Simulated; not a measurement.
# The potential step between two gates: 1T-PtSe2 3 layers, AA

Two oppositely charged gates put a neutral stack in a displacement field D. The voltage between them is D/ε₀ times an electrical distance, shorter than the real one because the stack screens.

Set-up. Plane waves with PAW datasets (the program's set soft_2), PBE-D3(BJ); isolated slab, charged sheets 5 Å from the outer atoms behind model barriers, atoms held. Voltages count from the uncharged case.

```tsv
run	D/ε₀ (V/nm)	step in an electron's potential, upper less lower gate (eV)
run 1	−1.810	−1.459
run 2	0.000	0.000
run 3	0.905	0.730
run 4	1.810	1.459
run 5	2.714	2.188
run 6	3.619	?
```

**Question.** What value belongs in the row marked “?”, and how far can the other rows tell?

A least-squares line through the 5 rows shown has slope 0.8061 and intercept 0.0001; no row lies more than 0.001 eV off it. The size of the slope, 0.806 nm, is the electrical distance; the sheets are 2.241 nm apart, and screening reaches beyond the outer atoms. At 3.619 it gives 0.8061 × 3.619 + 0.0001 = 2.917 eV, beyond the rows fitted. Rounding and scatter of the rows alone allow about ±0.001 eV there.

The run itself gives 2.917 eV: a miss of 0.000 eV, or 0.0 % of the value. Screening stays linear to within 1 % over this range.

**Limits.** The gates are model sheets, not atoms. Spin-orbit coupling is left out, which changes the bands of elements this heavy.

Measured cost of this study's runs, whether or not they are used above (PBE-D3(BJ), PtSe2, 9 atoms, cutoff 420 eV), all on 4 threads of Arm Neoverse V1, shared host:

| run | k-mesh | runs | wall time |
| --- | --- | --- | --- |
| cell relaxation | 12×12×1 | 1 | 3 min |
| SCF, bands and DOS | 24×24×1 | 3 | 4.6 to 5.2 min each |
| SCF and bands | 24×24×1 | 3 | 5 to 5.1 min each |

[Logs are printed without paths, hosts, clocks, repeated set-up lines and the standing remarks that a program may print on its own settings, such as how far it seeks lower states.]
